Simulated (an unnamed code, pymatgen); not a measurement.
**From a powder pattern to the unit cell**

A single-phase powder gives the lines below with Cu Kα (mean) X-rays, λ = 1.54184 Å. Its formula is LiTi. Its calculated density is 2.85 g/cm³.

Simulated with pymatgen: kinematic powder X-ray diffraction, neutral independent atoms without anomalous dispersion, Lorentz-polarisation factor of an unpolarised beam without monochromator; no thermal factor. Listed are lines of intensity 0.1 or more between 0° and 110°.

```tsv
2θ (°)	d (Å)	I
28.112	3.1742	90.6
40.177	2.2445	100.0
49.753	1.8326	21.6
58.122	1.5871	15.3
65.787	1.4195	25.4
73.013	1.2959	29.0
86.777	1.1222	8.9
93.541	1.0581	12.1
100.354	1.0038	13.6
107.320	0.9571	8.4
```

Q: What are the crystal system, the lattice parameters and the possible space groups?

Take 1/d² = (2 sin θ/λ)² for each line. The values are whole multiples N of one number, 0.099251 Å⁻², so the metric is cubic with N = h² + k² + l².

```
 2θ (°)  1/d² (Å⁻²)   N       hkl  a = d√N (Å)
 28.112     0.09925   1       100       3.1742
 40.177     0.19850   2       110       3.1742
 49.753     0.29775   3       111       3.1742
 58.122     0.39700   4       200       3.1742
 65.787     0.49626   5       210       3.1742
 73.013     0.59551   6       211       3.1742
 86.777     0.79400   8       220       3.1742
 93.541     0.89326   9  221, 300       3.1742
100.354     0.99251  10       310       3.1742
107.320     1.09176  11       311       3.1742
```

Cell: a = 3.1742 Å; volume 32.0 Å³.

In the true structure no condition holds for general hkl: the lattice is primitive. The space group sets no further condition on zones or rows. Absences alone leave P23, Pm-3, P432, P-43m and Pm-3m; intensities must choose among them.

Z = ρV/(1.6605 M) = 2.85 × 32.0/(1.6605 × 54.81) = 1.00, so Z = 1.

Structure used (LiTi, Pm-3m (no. 221)):

| site | atom | x | y | z |
| --- | --- | --- | --- | --- |
| 1a | Ti | 0 | 0 | 0 |
| 1b | Li | 1/2 | 1/2 | 1/2 |

A made-up structure: cell and coordinates come from a PBE relaxation of a made-up starting structure.

Run times and hardware (LiTi), all on 4 threads of Arm Neoverse V2, shared host:

| program | run | level | atoms | k-mesh | cutoff | wall time |
| --- | --- | --- | --- | --- | --- | --- |
| pymatgen | X-ray powder pattern | – | – | – | – | 0.98 s |
| unnamed code | cell relaxation | PBE | 2 | 9×9×9 | 420 eV | 2 s |

[Logs are printed without paths, hosts, clocks, repeated set-up lines and the standing remarks that a program may print on its own settings, such as how far it seeks lower states.]

[A formula made up here can match a known compound.]
